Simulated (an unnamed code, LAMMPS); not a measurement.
# Molecular dynamics of liquid aqueous KCl at 298 K (187 atoms), part 2 of 3

How do the atoms of liquid aqueous KCl at 298 K (187 atoms) move, and what local order do they keep?

unnamed code; Kohn-Sham DFT, PBE, PAW (set soft_2), plane waves.

The cell: 59 O, 118 H, 5 K and 5 Cl. The network of contacts between molecules at the start is that of the classical potential that made the cell. The functional has no dispersion term. The density was typed from a rule of thumb and may lie off the real one at this temperature. Only the Γ point is sampled, in a cell whose shortest periodic width is 13 Å.

So far. Step 3 (Single point at the start): Neighbours are counted within 1.21 Å (H-O), 3.52 Å (O-K), 3.77 Å (Cl-K).

### Step 4. Dynamics at 298 K

Without a thermostat the total energy must stay constant, which tests forces and time step. The time step is 0.5 fs, short enough for the stretching of bonds to hydrogen.

File input.yaml:

```yaml
crystal:
  lattice:
    - [12.67501, 0.0, 0.0]
    - [0.0, 12.67501, 0.0]
    - [0.0, 0.0, 12.67501]
  atoms:
    [... the 187 atom lines of step 3 ...]
kpoints:
  mp_grid: { grid: [1, 1, 1] }
hamiltonian:
  xc: pbe
scf:
  occupations: { method: fixed }
output:
  forces: true
md:
  timestep: 0.5
  n_steps: 184
  ensemble: nve
  temperature: 298
  initial_velocities: maxwell_boltzmann
  seed: 3541
```

Started as:

```bash
> dft run input.yaml --threads 4 --pin off --max-ram 8192MiB --backend cpu --events-out ev --progress --plain --runs-dir out
```

Numbers of over 12 decimals in the logs are rounded to 6 here.

Output:

```text
Warning: md: disabling space-group detection — thermal motion breaks the input geometry's symmetry, so no spatial operation reduces the k-mesh or symmetrises the density; time reversal is kept, so that k and −k are solved as one point where they differ and the mesh holds both, and exact exchange and, on two spinor components, a DFT+U term hold to it where the run has them: [...]
[...]
Crystal: 187 atoms, lattice volume = 2036.315 Å³
Basis set: ecut = 420 eV, 39607 PW (Γ), exchange–correlation on 180×180×180 points (8 copies of the dense FFT grid, shifted against one another)
Bands: 463, of which v1, the nominal top of the filled ones, is band 276 counted from 1 (275 counted from 0)
Symmetry: 1 space group operations
k-points: 1
[...]
SCF iter   1: F=—  HF=-48478.561247 eV  |F-HF|=—  |Δ(HF+E_count)|=         —  Δρ=2.81e-3  dr2=2.39e-1  ethr=1.77e-3  ⟨swp⟩=5.0  Hψ=1468  notcnv=0  defer=185
[...]
SCF iter   9: F=-48478.406566 eV  HF=-48478.406566 eV  |F-HF|=5.78e-9  |Δ(HF+E_count)|=   5.73e-8  Δρ=1.37e-6  dr2=3.03e-8  ethr=1.81e-11  ⟨swp⟩=4.0  Hψ=1108  notcnv=0
SCF 1 converged in 9 iterations: F = -48478.406566 eV  dr2 = 3.03e-8
[...]
md step     0: t =     0.00 fs  T =   298.0 K  F+E_penalty+E_count = -48478.40656631 eV  E_kin = 7.164623 eV  conserved = -48471.24194308 eV  (9 SCF iters)
[... from here on, the SCF cycles and remarks between the steps are left out ...]
md step     1: t =     0.50 fs  T =   300.0 K  F+E_penalty+E_count = -48478.45789110 eV  E_kin = 7.213211 eV  conserved = -48471.24467965 eV  (8 SCF iters)
md step     2: t =     1.00 fs  T =   299.0 K  F+E_penalty+E_count = -48478.43416427 eV  E_kin = 7.188315 eV  conserved = -48471.24584882 eV  (8 SCF iters)
md step     3: t =     1.50 fs  T =   294.6 K  F+E_penalty+E_count = -48478.32652360 eV  E_kin = 7.083768 eV  conserved = -48471.24275566 eV  (8 SCF iters)
md step     4: t =     2.00 fs  T =   289.3 K  F+E_penalty+E_count = -48478.19057274 eV  E_kin = 6.954901 eV  conserved = -48471.23567193 eV  (8 SCF iters)
md step     5: t =     2.50 fs  T =   287.3 K  F+E_penalty+E_count = -48478.13752872 eV  E_kin = 6.908062 eV  conserved = -48471.22946696 eV  (5 SCF iters)
md step     6: t =     3.00 fs  T =   292.4 K  F+E_penalty+E_count = -48478.26101837 eV  E_kin = 7.031053 eV  conserved = -48471.22996497 eV  (4 SCF iters)
md step     7: t =     3.50 fs  T =   304.3 K  F+E_penalty+E_count = -48478.55339201 eV  E_kin = 7.315391 eV  conserved = -48471.23800111 eV  (4 SCF iters)
md step     8: t =     4.00 fs  T =   318.0 K  F+E_penalty+E_count = -48478.89403529 eV  E_kin = 7.645556 eV  conserved = -48471.24847954 eV  (4 SCF iters)
md step     9: t =     4.50 fs  T =   327.3 K  F+E_penalty+E_count = -48479.12368131 eV  E_kin = 7.868648 eV  conserved = -48471.25503291 eV  (4 SCF iters)
md step    10: t =     5.00 fs  T =   328.0 K  F+E_penalty+E_count = -48479.13987123 eV  E_kin = 7.885364 eV  conserved = -48471.25450683 eV  (8 SCF iters)
md step    11: t =     5.50 fs  T =   320.2 K  F+E_penalty+E_count = -48478.94646121 eV  E_kin = 7.698326 eV  conserved = -48471.24813483 eV  (5 SCF iters)
md step    12: t =     6.00 fs  T =   307.7 K  F+E_penalty+E_count = -48478.63688573 eV  E_kin = 7.396870 eV  conserved = -48471.24001530 eV  (4 SCF iters)
md step    13: t =     6.50 fs  T =   295.3 K  F+E_penalty+E_count = -48478.33323904 eV  E_kin = 7.099044 eV  conserved = -48471.23419539 eV  (4 SCF iters)
md step    14: t =     7.00 fs  T =   286.7 K  F+E_penalty+E_count = -48478.12512044 eV  E_kin = 6.892942 eV  conserved = -48471.23217825 eV  (4 SCF iters)
md step    15: t =     7.50 fs  T =   283.3 K  F+E_penalty+E_count = -48478.04507137 eV  E_kin = 6.812245 eV  conserved = -48471.23282601 eV  (4 SCF iters)
md step    16: t =     8.00 fs  T =   284.9 K  F+E_penalty+E_count = -48478.08317067 eV  E_kin = 6.848857 eV  conserved = -48471.23431394 eV  (4 SCF iters)
md step    17: t =     8.50 fs  T =   290.2 K  F+E_penalty+E_count = -48478.21335955 eV  E_kin = 6.977446 eV  conserved = -48471.23591327 eV  (4 SCF iters)
md step    18: t =     9.00 fs  T =   298.1 K  F+E_penalty+E_count = -48478.40551734 eV  E_kin = 7.167367 eV  conserved = -48471.23815067 eV  (4 SCF iters)
md step    19: t =     9.50 fs  T =   306.9 K  F+E_penalty+E_count = -48478.62020940 eV  E_kin = 7.378595 eV  conserved = -48471.24161411 eV  (4 SCF iters)
md step    20: t =    10.00 fs  T =   314.3 K  F+E_penalty+E_count = -48478.80265263 eV  E_kin = 7.557072 eV  conserved = -48471.24558113 eV  (8 SCF iters)
md step    21: t =    10.50 fs  T =   318.1 K  F+E_penalty+E_count = -48478.89538166 eV  E_kin = 7.647702 eV  conserved = -48471.24767978 eV  (4 SCF iters)
md step    22: t =    11.00 fs  T =   317.3 K  F+E_penalty+E_count = -48478.87342466 eV  E_kin = 7.628044 eV  conserved = -48471.24538044 eV  (4 SCF iters)
md step    23: t =    11.50 fs  T =   313.6 K  F+E_penalty+E_count = -48478.77899225 eV  E_kin = 7.540218 eV  conserved = -48471.23877385 eV  (4 SCF iters)
[...]
md step   177: t =    88.50 fs  T =   325.2 K  F+E_penalty+E_count = -48479.06031313 eV  E_kin = 7.817944 eV  conserved = -48471.24236928 eV  (4 SCF iters)
md step   178: t =    89.00 fs  T =   319.8 K  F+E_penalty+E_count = -48478.92736668 eV  E_kin = 7.688783 eV  conserved = -48471.23858342 eV  (4 SCF iters)
md step   179: t =    89.50 fs  T =   315.3 K  F+E_penalty+E_count = -48478.81687173 eV  E_kin = 7.581672 eV  conserved = -48471.23520022 eV  (4 SCF iters)
md step   180: t =    90.00 fs  T =   313.9 K  F+E_penalty+E_count = -48478.78041846 eV  E_kin = 7.546367 eV  conserved = -48471.23405194 eV  (8 SCF iters)
md step   181: t =    90.50 fs  T =   316.2 K  F+E_penalty+E_count = -48478.83656548 eV  E_kin = 7.601135 eV  conserved = -48471.23543051 eV  (5 SCF iters)
md step   182: t =    91.00 fs  T =   321.4 K  F+E_penalty+E_count = -48478.96601284 eV  E_kin = 7.727959 eV  conserved = -48471.23805432 eV  (5 SCF iters)
md step   183: t =    91.50 fs  T =   328.1 K  F+E_penalty+E_count = -48479.12938449 eV  E_kin = 7.888796 eV  conserved = -48471.24058868 eV  (4 SCF iters)
md step   184: t =    92.00 fs  T =   334.6 K  F+E_penalty+E_count = -48479.28694028 eV  E_kin = 8.044282 eV  conserved = -48471.24265781 eV  (8 SCF iters)
SCF converged after 8 iterations
Free energy (F): -48479.286940 eV
[...]
Internal energy: -48479.286940 eV  (E = F + TS)
E sigma→0 (E₀):  -48479.286940 eV
Fermi energy:    -1.620857 eV
[...]
--- Forces (eV/Å), atoms counted from 1 ---
  atom   1  O      0.59696218    -2.41949942    -1.78929178
  atom   2  H     -0.33596228     1.58866414     2.09573393
  atom   3  H      0.15966222     0.58025670    -0.12648163
  atom   4  O      1.26976048    -0.96230896    -0.57756398
  atom   5  H     -0.58972281     0.10493107     0.10661905
  atom   6  H     -0.48021419     0.15987420     0.66492996
  atom   7  O      0.22464874    -0.39858225     0.20513258
  atom   8  H     -0.31197954     0.36857284    -0.36372615
  atom   9  H      0.11320864     0.23572981     0.11422887
  atom  10  O      0.12615305    -0.52762395     1.04727790
  atom  11  H      0.31602326     0.04728160    -0.62506853
  atom  12  H     -0.40838792    -0.20247147     0.05558913
  atom  13  O      0.10783870     1.11934867    -0.07528174
  atom  14  H      0.00044718    -0.28254887     0.10414988
[...]
atom 186  Cl     0.11457312    -0.37560839     0.00509088
  atom 187  Cl    -0.32288823    -0.28726721    -0.12151876
  max |Σ_I F_I| component: 4.85e-5 eV/Å
--- MD trajectory: 184 steps, t = 0.0 → 92.0 fs ---
  final state: T = 334.6 K   F+E_penalty+E_count = -48479.28694028 eV   E_kin = 8.044282 eV
  conserved energy: peak-to-peak 2.566e-2 eV (1.372e-4 eV/atom) over 92.0 fs
```

Run time: 30 min. Hardware: 4 threads of Arm Neoverse V2, shared host; peak memory 2.5 GiB.

The program notes that it switched symmetry off.

The trajectory, sampled:

```
time (fs)  T (K)  potential (meV/atom)  conserved (meV/atom)
      0.0    298                   0.0                  0.00
      6.0    308                  -1.2                  0.01
     12.5    314                  -2.0                  0.06
     18.5    302                  -0.5                  0.02
     24.5    329                  -4.0                 -0.02
     30.5    316                  -2.3                  0.02
     37.0    306                  -1.0                  0.02
     43.0    333                  -4.5                  0.01
     49.0    316                  -2.2                  0.04
     55.0    338                  -5.2                 -0.01
     61.5    296                   0.3                  0.04
     67.5    298                   0.0                  0.03
     73.5    332                  -4.5                 -0.04
     79.5    307                  -1.2                  0.03
     86.0    323                  -3.1                  0.03
     92.0    335                  -4.7                  0.00
```

Mean square displacement from the first frame to the last: O 0.23 Å², H 0.35 Å², K 0.17 Å², Cl 0.20 Å².

Mean square displacement against time lag:

```
time lag (fs)  Cl (Å²)   H (Å²)   K (Å²)   O (Å²)
          0.5   7.4e-6   1.9e-4   6.9e-6   1.3e-5
          2.0   1.2e-4  0.00289   1.1e-4   2.1e-4
          4.0   4.7e-4   0.0102   4.4e-4   8.1e-4
          8.0  0.00189   0.0306  0.00174  0.00312
          9.5  0.00266   0.0402  0.00246  0.00435
         11.5  0.00390   0.0547  0.00359  0.00629
         13.5  0.00538   0.0701  0.00494  0.00857
         15.5  0.00708   0.0846  0.00650   0.0112
         19.0   0.0106    0.109  0.00975   0.0164
         21.0   0.0130    0.125   0.0119   0.0198
         23.0   0.0156    0.141   0.0142   0.0236
         25.0   0.0184    0.157   0.0168   0.0276
         27.0   0.0214    0.170   0.0195   0.0318
         30.5   0.0273    0.190   0.0247   0.0398
         32.5   0.0310    0.200   0.0279   0.0447
         34.5   0.0348    0.208   0.0313   0.0498
         36.5   0.0389    0.213   0.0348   0.0551
         38.0   0.0421    0.217   0.0376   0.0592
         42.0   0.0512    0.229   0.0454   0.0706
         44.0   0.0561    0.236   0.0495   0.0765
         46.0   0.0610    0.242   0.0539   0.0826
```

The drift taken off is the plain mean over atoms, not the centre of mass, so with hydrogen in the cell the heavy atoms' values at short lags are too large.

Over the second half of 92 fs the temperature averages 317 K with swings of 15 K r.m.s. The conserved energy stays within 0.14 meV/atom, peak to peak. From first frame to last H has the largest mean square displacement, 0.35 Å² at the end; the farthest move is 1.94 Å. The count of bonds goes from 151 in the first frame to 149 in the last, by one set of cutoffs: 3 pairs passed out of them and 1 came within. The run spans 0.09 ps, too short for its means to be equilibrium values.

### Step 5. Local order late in the run

The g(r) is a mean over the second half; what follows it is taken at the last frame.

Bonds before and after, by the cutoffs listed below:

```
pair  bonds before  bonds after  mean before (Å)  mean after (Å)  spread before (Å)  spread after (Å)
 H-O           118          118            1.000           0.989              0.000             0.026
 O-K            29           28            2.899           2.898              0.203             0.161
Cl-K             4            3            3.217           3.247              0.120             0.193
```

Density 1.17 g/cm³, 10.89 Å³ an atom.

Mean of 15 frames. Pair distribution functions g(r), in bins of 0.2 Å:

```
r (Å)  total   H-H    H-O  H-Cl   H-K   O-O  O-Cl
 0.90   4.04  0.00  10.15  0.00  0.00  0.00  0.00
 1.10   1.58  0.00   3.97  0.00  0.00  0.00  0.00
 1.30   0.00  0.01   0.00  0.00  0.00  0.00  0.00
 1.50   0.94  2.20   0.17  0.00  0.00  0.00  0.00
 1.70   0.65  0.67   0.96  0.00  0.00  0.00  0.00
 1.90   0.42  0.19   0.85  0.34  0.00  0.00  0.00
 2.10   0.55  0.85   0.30  2.74  0.00  0.00  0.00
 2.30   0.68  1.23   0.24  2.72  0.00  0.03  0.00
 2.50   0.61  1.06   0.27  0.57  0.00  0.37  0.00
 2.70   0.83  0.92   0.47  0.53  0.47  2.06  0.00
 2.90   0.98  0.82   0.97  0.47  0.94  1.48  0.65
 3.10   1.19  0.91   1.42  0.18  1.10  1.29  3.52
 3.30   1.20  0.93   1.48  0.60  2.21  1.02  2.29
 3.50   1.23  1.05   1.35  1.66  2.52  1.16  0.74
 3.70   1.17  1.18   1.10  1.68  1.40  1.34  0.89
 3.90   1.06  1.12   1.03  1.25  1.02  1.00  0.85
 4.10   1.04  1.14   1.02  0.67  0.70  1.03  0.77
 4.30   0.98  1.06   0.94  0.90  0.69  0.98  0.62
 4.50   0.96  1.00   0.98  1.06  0.70  0.88  0.84
 4.70   0.94  0.93   0.92  0.82  1.02  1.03  0.95
 4.90   0.94  0.96   0.94  0.79  0.98  0.83  0.87
 5.10   0.96  0.91   0.97  1.04  1.29  0.87  1.24
 5.30   0.95  0.91   0.94  0.98  1.06  0.96  1.68
 5.50   1.00  0.97   1.02  1.06  1.02  0.90  1.20
 5.70   1.00  0.98   1.03  1.06  1.04  0.99  0.98
 5.90   0.99  1.00   0.96  1.27  1.04  0.96  0.98
 6.10   1.03  1.04   0.98  1.23  1.09  1.12  1.03
```

Bonds by pair of elements; cutoffs follow the first minimum of g(r), held within bounds set by covalent radii, and pairs that aren't listed don't count as bonded:

```
pair A-B  cutoff (Å)  bonds  mean length (Å)  spread (Å)  shortest (Å)  B about A  A about B
     H-O        1.21    118            0.989       0.026          0.92          1          2
     O-K        3.33     28             2.90       0.161          2.47      0.475        5.6
    Cl-K        3.57      3             3.25       0.193          3.00        0.6        0.6
```

How many atoms have how many bonded neighbours:

```
element  mean  0    1   2   3  4  6  7
     Cl   0.6  3    1   1   0  0  0  0
      H     1  0  118   0   0  0  0  0
      K   6.2  0    0   0   0  0  4  1
      O  2.48  0    0  32  26  1  0  0
```

Bond angles, per cent of each kind in bins of 5°:

```
angle (°)  O-K-O  H-O-H  H-O-K  Cl-K-O
    50–55    3.0    0.0    0.0     0.0
    55–60    3.0    0.0    0.0     7.1
    60–65    3.0    0.0    1.8    14.3
    65–70   10.6    0.0    0.0     0.0
    70–75    3.0    0.0    1.8     0.0
    75–80   10.6    0.0    0.0    14.3
    80–85    9.1    0.0    3.6     0.0
    85–90    7.6    0.0    5.4     0.0
    90–95    3.0    6.8    3.6     0.0
   95–100    1.5   27.1    7.1     7.1
  100–105    7.6   42.4   10.7     0.0
  105–110    3.0   20.3    8.9    14.3
  110–115    4.5    1.7   10.7    14.3
  115–120    0.0    1.7    5.4     0.0
  120–125    1.5    0.0    8.9     0.0
  125–130    6.1    0.0    3.6     7.1
  130–135    6.1    0.0   14.3     7.1
  135–140    4.5    0.0    3.6     0.0
  140–145    3.0    0.0    3.6     7.1
  145–150    4.5    0.0    1.8     0.0
  150–155    3.0    0.0    1.8     0.0
  155–160    1.5    0.0    3.6     7.1
```

Bond angles (no mean is given where the spread exceeds 20°):

```
  angle  count  mean (°)  spread (°)
  O-K-O     66         -           -
  H-O-H     59       102         4.3
  H-O-K     56         -           -
 Cl-K-O     14         -           -
Cl-K-Cl      1      76.1           0
```

Hydrogen bonds between water molecules (O–O under 3.5 Å, H–O···O angle under 30°):

```
hydrogen bonds to other water  molecules
                            0          0
                            1          4
                            2         25
                            3         19
                            4         10
                            5          1
```

First shells of the ions:

```
ion  count                 shell  mean number
  K      5  water O within 3.6 A          5.8
```

Bond length by coordination (bonds to H left out):

```
element  coordination  atoms  mean bond length (Å)
     Cl             1      1                  3.48
     Cl             2      1                  3.13
      K             6      4                  2.92
      K             7      1                  2.97
      O             3     26                  2.90
      O             4      1                  2.90
```

By these cutoffs 60 % of Cl atoms have 0, all H atoms have 1, 80 % of K atoms have 6 and 54 % of O atoms have 2 bonded neighbours. The 59 water molecules hold 2.64 hydrogen bonds each to other water on average, with a mean O–O distance of 2.87 Å. Ion shells in this frame: K 5.8 (water O within 3.6 Å).

(Continued in part 3 of 3.)

[Logs are printed without paths, hosts, clocks, repeated set-up lines and the standing remarks that a program may print on its own settings, such as how far it seeks lower states.]

[Hosts, paths, dates, database ids (printed as entryN), source tags and the programs' standing remarks are cut or masked in the printed files.]
